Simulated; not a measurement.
# LuPdO2 in the infinite layer structure: does it carry moments?

Aim: find out whether LuPdO2 in the infinite layer structure keeps magnetic moments.

Calculated with an electronic-structure code; PBE with U = 1.6 eV on Pd d, ortho-atomic projectors; plane waves, U on orthogonalised atomic orbitals unless named otherwise, collinear spin, no spin–orbit coupling.

### Step 1. Starting point

Symmetry: P4/mmm, No. 123, tetragonal system. Conventional cell: a = 4.056 Å, b = 4.056 Å, c = 2.974 Å, α = 90.00°, β = 90.00°, γ = 90.00°. Nearest to Lu lie 8 O at 2.51 Å. Pd has 4 O at 2.03 Å nearest. Nearest to O lie 2 Pd at 2.03 Å and 4 Lu at 2.51 Å. infinite layer prototype, lattice guessed from radii. Farther neighbours and most contacts between anions are not listed.

This cell was built for the study (infinite layer prototype, lattice guessed from radii), not taken from an experiment; the compound need not form in this structure.

The cell was relaxed beforehand under PBEsol with U = 2 eV on Pd d, ortho-atomic projectors, from parallel moments.

### Step 2. Probe run

One run in the crystal's own cell, under PBE with U = 1.6 eV on Pd d, ortho-atomic projectors, shows which elements keep a moment. Transition or f elements with 0.3 μB or more enter the spin model; moments induced on other atoms do not.

input.yaml

```yaml
crystal:
  lattice:
    - [4.055748679, 0.0, 0.0]
    - [0.0, 4.055748679, 0.0]
    - [0.0, 0.0, 2.974053491]
  atoms:
    - { symbol: Lu, position: [0.5, 0.5, 0.5] }
    - { symbol: Pd, position: [0.0, 0.0, 0.0], spin: 1.0 }
    - { symbol: O, position: [0.5, 0.0, 0.0] }
    - { symbol: O, position: [0.0, 0.5, 0.0] }
magnetization:
  spin_polarized: true
kpoints:
  mp_grid: { grid: [6, 6, 9] }
hamiltonian:
  xc: pbe
  hubbard:
    sites: [{ species: Pd, l: d, u_eff: 1.6 }]
    projectors: ortho-atomic
scf:
  occupations: { method: fermi_dirac, width: 0.05 }
output:
  eigenvalues: true
```

On the command line:

```
dft run input.yaml --threads 4 --pin off --max-ram 8192MiB --backend cpu --events-out ev --progress --plain --runs-dir out
```

Numbers of over 12 decimals in the logs are rounded to 6 here.

The log of the run:

```text
Engine: dft, aarch64-unknown-linux-gnu
Pseudopotentials: kind: paw
Pseudopotential: Lu, paw, valence charge 25, recommended cutoff 420 eV (normal), Lu.paw
Pseudopotential: Pd, paw, valence charge 18, recommended cutoff 420 eV (normal), Pd.paw
Pseudopotential: O, paw, valence charge 6, recommended cutoff 420 eV (normal), O.paw
Functional definition: PBE
  parameter kappa = 0.804
  parameter beta = 0.066725
  exchange = pbe_x(kappa = kappa, mu = beta*pi^2/3)
  correlation = pbe_c(beta = beta)
Crystal: 4 atoms, lattice volume = 48.920 Å³
Basis set: ecut = 420 eV, 953 PW (Γ)
Bands: 34, of which v1, the nominal top of the filled ones, is band 28 counted from 1 (27 counted from 0)
Symmetry: 16 space group operations
Space group: P4/mmm (ITA 123), of the structure as read, at distance tolerance 3.7e-5 Å
Magnetic group: BNS 123.339 (UNI 999), of the structure as read, at distance tolerance 3.7e-5 Å
k-points: 50 of 324
Non-local potential: Lu, projectors of the file, l = 0: 3, l = 1: 2, l = 2: 2, l = 3: 3
Non-local potential: Pd, projectors of the file, l = 0: 2, l = 1: 2, l = 2: 2, l = 3: 1
Non-local potential: O, projectors of the file, l = 0: 2, l = 1: 2, l = 2: 1
PAW form: soft (Blöchl's): semilocal exchange-correlation on the pseudo side does not see the compensation charge
PAW one-centre angular grid: Lu, 590 points (default); XC on 64 Gauss nodes
PAW one-centre angular grid: Pd, 590 points (default); XC on 64 Gauss nodes
PAW one-centre angular grid: O, 110 points (default); XC on 64 Gauss nodes
Initial density: superposition of atomic densities (chi_scale 0.1, normalization cell, long waves kept (reshape's long-wave potential 0.01 eV rms))
Starting moments: Σ|m| = 1 μB on 1 of 4 sites
Initial wavefunctions: pseudopotential atomic-orbital guess
Functional: x = pbe(κ = 0.804, μ = 0.219515), c = pbe(β = 0.066725)
SCF iter   1: F=—  HF=-22850.251722 eV  |F-HF|=—  |Δ(HF+E_count)|=         —  Δρ=1.70e-1 (↑1.70e-1 ↓1.52e-1)  dr2=1.06e2  dr2_m=9.73e-2  M=0.681 μB ∫|m|=0.964 μB  β_m=0.30  ethr=3.10e-3  ⟨swp⟩=5.5  Hψ=15454  notcnv=0
preconditioner: auto → Kerker (q_TF=auto, 2.782 Å⁻¹)  [metal: Δε(μ)=0.006 eV  Ē_g=14.220 eV  σ=0.050 eV  W_gap=0.03  n_scr=18 (ndim 8)  ℏωp=35.6 eV  f_vac=0.000  D(μ)=3.55/eV (n_scr^D=38)]
spin=Collinear: Kerker preconditioning applied to the charge; magnetization (m = ρ↑ − ρ↓) channel mixes plain (no charge-response kernel on spin).
SCF iter   2: F=—  HF=-22841.891581 eV  |F-HF|=—  |Δ(HF+E_count)|=    8.36e0  Δρ=5.17e-2 (↑4.48e-2 ↓5.17e-2)  dr2=3.68e0  dr2_m=3.27e-1  M=0.209 μB ∫|m|=0.311 μB  β_m=0.30  ethr=3.10e-3  ⟨swp⟩=4.2  Hψ=10090  notcnv=0  defer=16
[...]
iter 16 did not close the SCF: its close was put off for a magnetic moment that had not settled (scf_convergence_deferred on its scf_iter line)
SCF iter  16: F=-22841.053819 eV  HF=-22841.053819 eV  |F-HF|=2.91e-9  |Δ(HF+E_count)|=   9.71e-9  Δρ=2.34e-6 (↑1.65e-6 ↓2.34e-6)  dr2=4.27e-9  dr2_m=1.08e-9  M=-0.000 μB ∫|m|=0.000 μB  β_m=0.95  ethr=5.66e-11  ⟨swp⟩=2.1  Hψ=12481  notcnv=0
SCF iter  17: F=-22841.053819 eV  HF=-22841.053819 eV  |F-HF|=8.00e-11  |Δ(HF+E_count)|=  1.38e-10  Δρ=3.17e-7 (↑2.53e-7 ↓3.17e-7)  dr2=8.76e-11  dr2_m=1.32e-11  M=-0.000 μB ∫|m|=0.000 μB  ethr=7.76e-12  ⟨swp⟩=2.1  Hψ=12121  notcnv=0
SCF 1 converged in 17 iterations: F = -22841.053819 eV  dr2 = 8.76e-11
[...]
WARN: the starting moments were not kept: the SCF closed with an absolute magnetisation of 3.9e-6 μB, where they sum to 1 μB in size (1 site). That is at most 0.1 of that sum. Measured as dr2_m measures the in/out step, that magnetisation stands 2.7e-12 eV from none, at or under the dr2_threshold of 1.0e-7 eV: it is no larger than a step whose dr2_m would equal this threshold. The system may hold no moment; this SCF  [...]
SCF converged after 17 iterations
Magnetization: -0.0000 μB (27.5000 up, 27.5000 down)
Absolute magnetization: 0.0000 μB (∫|ρ↑−ρ↓|, with the PAW one-centre terms)
Spin contamination: 0.0000 ħ² per cell (⟨S²⟩ above its minimum at these occupations)
Per-site moments (μB) at R_I (Å): [(-5.247510387089434e-7, 1.037298), (-6.487248600101513e-7, 0.836498), (4.275269225089476e-7, 0.836498), (4.2752692306941935e-7, 0.836498)]
Free energy (F): -22841.053819 eV
Harris-Foulkes:  -22841.053819 eV  (|F-HF|=8.00e-11)
Internal energy: -22841.049791 eV  (E = F + TS)
E sigma→0 (E₀):  -22841.051805 eV
Entropy (-TS):   -0.004028 eV (-1.007 meV/atom)
Fermi energy:    18.080675 eV
--- Per-component energies (eV) ---
  E_band       = -27.902958
  E_kinetic    = 1285.176593
  E_local      = -8444.801194  (includes V_loc(G=0)·N_el)
  E_nonlocal   = 892.133213
  E_hartree    = 3476.314652
  E_xc         = -535.817480
  E_vxc        = -660.267259  (∫ρ·V_xc dr)
  E_hubbard    = 0.592042  (on-site DFT+U / exact-exchange correction)
  E_vhub       = -6.014218  (the Hubbard potential's part of the band-sum identity)
  E_paw        = -11440.439933  (= ΣΔE_a)
  E_vpaw       = -46.764460  (= ΣTr[D̂ρ^β])
  E_aug_tail   = 0.005075  (compensation charges beyond the density's cutoff)
  E_ewald      = -8074.212761
  E_smearing   = -0.004028  (= −TS)
  E_closure    = 0.000000  (closes the sum)
  Σ components = -22841.053819   (vs F -22841.053819, Δ=0.00e0)
--- Band table (eV; the first three rows and the last of 100) ---
  k-point 0 ↑: bands = [... 24 lower, 14.5882, 14.7358, 14.7358, 16.0843, 16.6953, 18.6883, 21.1154, 21.4547, ... 2 higher]
  k-point 1 ↑: bands = [... 24 lower, 14.1831, 14.6052, 14.6052, 16.1001, 17.2946, 19.0222, 21.4392, 21.5542, ... 2 higher]
  k-point 2 ↑: bands = [... 24 lower, 14.2911, 14.2911, 14.6680, 16.1302, 18.9693, 19.7631, 21.3943, 22.5045, ... 2 higher]
  k-point 49 ↓: bands = [... 24 lower, 16.0160, 16.4741, 16.6784, 18.2187, 20.0991, 20.0991, 20.9571, 21.5218, ... 2 higher]
Occupation matrices written to <dir>
```

The job ended after 9.7 s (4 threads of Arm Neoverse N1, shared host; peak memory 0.46 GiB; 35 s of CPU time).

The column dr2 measures how far the density is from self-consistency, as an energy; F and HF (Harris–Foulkes) agree once it is small.

No atom keeps a moment above 0.05 μB.

The run ends non-magnetic; no element reaches 0.3 μB.

### Step 3. Parallel start

The parallel start is run again with a narrower occupation width, which is kinder to small moments.

input.yaml: that of step 2 with these lines changed.

```diff
@@ -20,3 +20,3 @@
 scf:
-  occupations: { method: fermi_dirac, width: 0.05 }
+  occupations: { method: fermi_dirac, width: 0.04 }
 output:
```

The log of the run:

```text
[...]
Crystal: 4 atoms, lattice volume = 48.920 Å³
Basis set: ecut = 420 eV, 953 PW (Γ)
Bands: 34, of which v1, the nominal top of the filled ones, is band 28 counted from 1 (27 counted from 0)
[... 1 set-up line left out ...]
[...]
k-points: 50 of 324
[...]
Starting moments: Σ|m| = 1 μB on 1 of 4 sites
[...]
SCF iter   1: F=—  HF=-22850.246488 eV  |F-HF|=—  |Δ(HF+E_count)|=         —  Δρ=1.70e-1 (↑1.70e-1 ↓1.52e-1)  dr2=1.06e2  dr2_m=9.81e-2  M=0.681 μB ∫|m|=0.966 μB  β_m=0.30  ethr=3.10e-3  ⟨swp⟩=5.5  Hψ=15522  notcnv=0
[...]
SCF iter  17: F=-22841.053139 eV  HF=-22841.053139 eV  |F-HF|=2.91e-11  |Δ(HF+E_count)|=  3.75e-10  Δρ=3.05e-7 (↑3.05e-7 ↓2.02e-7)  dr2=7.80e-11  dr2_m=1.12e-11  M=0.000 μB ∫|m|=0.000 μB  ethr=5.04e-12  ⟨swp⟩=2.2  Hψ=12573  notcnv=0
SCF 1 converged in 17 iterations: F = -22841.053139 eV  dr2 = 7.80e-11
[...]
SCF converged after 17 iterations
Magnetization: 0.0000 μB (27.5000 up, 27.5000 down)
Absolute magnetization: 0.0000 μB (∫|ρ↑−ρ↓|, with the PAW one-centre terms)
[...]
Per-site moments (μB) at R_I (Å): [(4.0963902751616734e-7, 1.037298), (-8.395154051957396e-7, 0.836498), (2.825488615894606e-7, 0.836498), (2.825488614885835e-7, 0.836498)]
Free energy (F): -22841.053139 eV
[...]
Internal energy: -22841.050884 eV  (E = F + TS)
E sigma→0 (E₀):  -22841.052011 eV
Entropy (-TS):   -0.002255 eV (-0.564 meV/atom)
Fermi energy:    18.075744 eV
[...]
--- Band table (eV; the first three rows and the last of 100) ---
  k-point 0 ↑: bands = [... 24 lower, 14.5881, 14.7337, 14.7337, 16.0823, 16.6976, 18.6876, 21.1161, 21.4552, ... 2 higher]
  k-point 1 ↑: bands = [... 24 lower, 14.1831, 14.6032, 14.6032, 16.0982, 17.2969, 19.0216, 21.4398, 21.5549, ... 2 higher]
  k-point 2 ↑: bands = [... 24 lower, 14.2892, 14.2892, 14.6662, 16.1283, 18.9715, 19.7625, 21.3950, 22.5052, ... 2 higher]
  k-point 49 ↓: bands = [... 24 lower, 16.0145, 16.4727, 16.6770, 18.2177, 20.1007, 20.1007, 20.9556, 21.5226, ... 2 higher]
Occupation matrices written to <dir>
```

Elapsed: 8.9 s, on 4 threads; peak memory 0.46 GiB; 33 s of CPU time.

No atom keeps a moment above 0.05 μB.

The run ends non-magnetic.

### Step 4. Compensated q=(1/2,1/2,0) +− start

Some crystals lose a parallel moment but keep an opposed one, so this pattern is tried.

input.yaml, the sections that differ from step 3:

```yaml
crystal:
  lattice:
    - [8.111497358, 0.0, 0.0]
    - [4.055748679, 4.055748679, 0.0]
    - [0.0, 0.0, 2.974053491]
  atoms:
    - { symbol: Lu, position: [0.0, 0.5, 0.5] }
    - { symbol: Lu, position: [0.5, 0.5, 0.5] }
    - { symbol: Pd, position: [0.0, 0.0, 0.0], spin: 1.0 }
    - { symbol: Pd, position: [0.5, 0.0, 0.0], spin: -1.0 }
    - { symbol: O, position: [0.25, 0.0, 0.0] }
    - { symbol: O, position: [0.75, 0.0, 0.0] }
    - { symbol: O, position: [0.75, 0.5, 0.0] }
    - { symbol: O, position: [0.25, 0.5, 0.0] }
output:
  eigenvalues: true
  write_density: true
  write_potential: true
  elf: true
  volumetric_format: npy
# magnetization, kpoints, hamiltonian, scf: as in step 3
```

The log of the run:

```text
[...]
Crystal: 8 atoms, lattice volume = 97.841 Å³
Basis set: ecut = 420 eV, 1901 PW (Γ)
Bands: 68, of which v1, the nominal top of the filled ones, is band 55 counted from 1 (54 counted from 0)
[... 1 set-up line left out ...]
[...]
k-points: 50 of 324
[...]
Starting moments: Σ|m| = 2 μB on 2 of 8 sites
[...]
k-point 1 ↑: bands = [... 51 lower, 15.8594, 16.1564, 16.4762, 16.4762, 17.2338, 19.0391, 19.5066, 20.9807, ... 9 higher]
  k-point 2 ↑: bands = [... 51 lower, 16.1411, 16.1868, 16.3172, 16.3172, 18.9094, 19.7788, 20.5522, 20.7686, ... 9 higher]
  k-point 49 ↓: bands = [... 51 lower, 15.5481, 16.9454, 16.9454, 18.8894, 18.8894, 19.9767, 19.9767, 21.3177, ... 9 higher]
Occupation matrices written to <dir>
[key lines of the parts left out:]
SCF converged after 18 iterations
Magnetization: 0.0000 μB (55.0000 up, 55.0000 down)
Free energy (F): -45682.091399 eV
Fermi energy:    17.971164 eV
```

It took 23 s on 4 threads; peak memory 0.85 GiB.

No atom keeps a moment above 0.05 μB.

The run ends non-magnetic.

### Step 5. Compensated q=(0,1/2,0) +− start

Some crystals lose a parallel moment but keep an opposed one, so this pattern is tried.

This run holds the same structure in another cell (a 8.111 → 4.056 Å, b 5.736 → 8.111 Å, γ 45.0 → 90.0°).

input.yaml, the sections that differ from step 4:

```yaml
crystal:
  lattice:
    - [4.055748679, 0.0, 0.0]
    - [0.0, 8.111497358, 0.0]
    - [0.0, 0.0, 2.974053491]
  atoms:
    - { symbol: Lu, position: [0.5, 0.25, 0.5] }
    - { symbol: Lu, position: [0.5, 0.75, 0.5] }
    - { symbol: Pd, position: [0.0, 0.0, 0.0], spin: 1.0 }
    - { symbol: Pd, position: [0.0, 0.5, 0.0], spin: -1.0 }
    - { symbol: O, position: [0.5, 0.0, 0.0] }
    - { symbol: O, position: [0.5, 0.5, 0.0] }
    - { symbol: O, position: [0.0, 0.25, 0.0] }
    - { symbol: O, position: [0.0, 0.75, 0.0] }
kpoints:
  mp_grid: { grid: [6, 3, 9] }
output:
  eigenvalues: true
# magnetization, hamiltonian, scf: as in step 4
```

The log of the run:

```text
[...]
Crystal: 8 atoms, lattice volume = 97.841 Å³
Basis set: ecut = 420 eV, 1895 PW (Γ)
Bands: 68, of which v1, the nominal top of the filled ones, is band 55 counted from 1 (54 counted from 0)
Symmetry: 8 space group operations
[...]
k-points: 40 of 162
[...]
Starting moments: Σ|m| = 2 μB on 2 of 8 sites
[...]
k-point 1 ↑: bands = [... 51 lower, 14.6376, 15.8752, 16.0981, 16.5030, 17.2969, 17.4881, 18.4596, 19.0216, ... 9 higher]
  k-point 2 ↑: bands = [... 51 lower, 14.6662, 15.7742, 16.1283, 16.1970, 17.6199, 18.9716, 19.7624, 19.8886, ... 9 higher]
  k-point 39 ↓: bands = [... 51 lower, 16.2728, 16.6875, 16.9594, 18.6530, 19.0016, 19.8928, 20.0369, 20.6255, ... 9 higher]
Occupation matrices written to <dir>
[key lines of the parts left out:]
SCF converged after 17 iterations
Magnetization: 0.0000 μB (55.0000 up, 55.0000 down)
Free energy (F): -45682.106278 eV
Fermi energy:    18.075756 eV
```

Run time: 17 s. Hardware: 4 threads; peak memory 0.76 GiB; 67 s of CPU time.

No atom keeps a moment above 0.05 μB.

The run ends non-magnetic.

### Step 6. Outcome

| Property | Result |
| --- | --- |
| start “parallel +” | non-magnetic |
| start “compensated q=(1/2,1/2,0) +−” | non-magnetic |
| start “compensated q=(0,1/2,0) +−” | non-magnetic |

In words: LuPdO2 in the infinite layer structure keeps no moment at this level from any start that finished. The cell was built from a prototype and relaxed; a distortion that needs a larger cell, or another structure that the compound may prefer, is not captured.

[Logs and program files are shortened in this print: banners, set-up blocks, solver, clock and traceback lines can be left out without a mark of their own.]

[Logs are printed without paths, hosts, clocks, repeated set-up lines and the standing remarks that a program may print on its own settings, such as how far it seeks lower states.]

[Hosts, paths, dates, database ids (printed as entryN), source tags and the programs' standing remarks are cut or masked in the printed files.]

[Where a cell is said to come from a database of computed structures, the database is the Materials Project.]
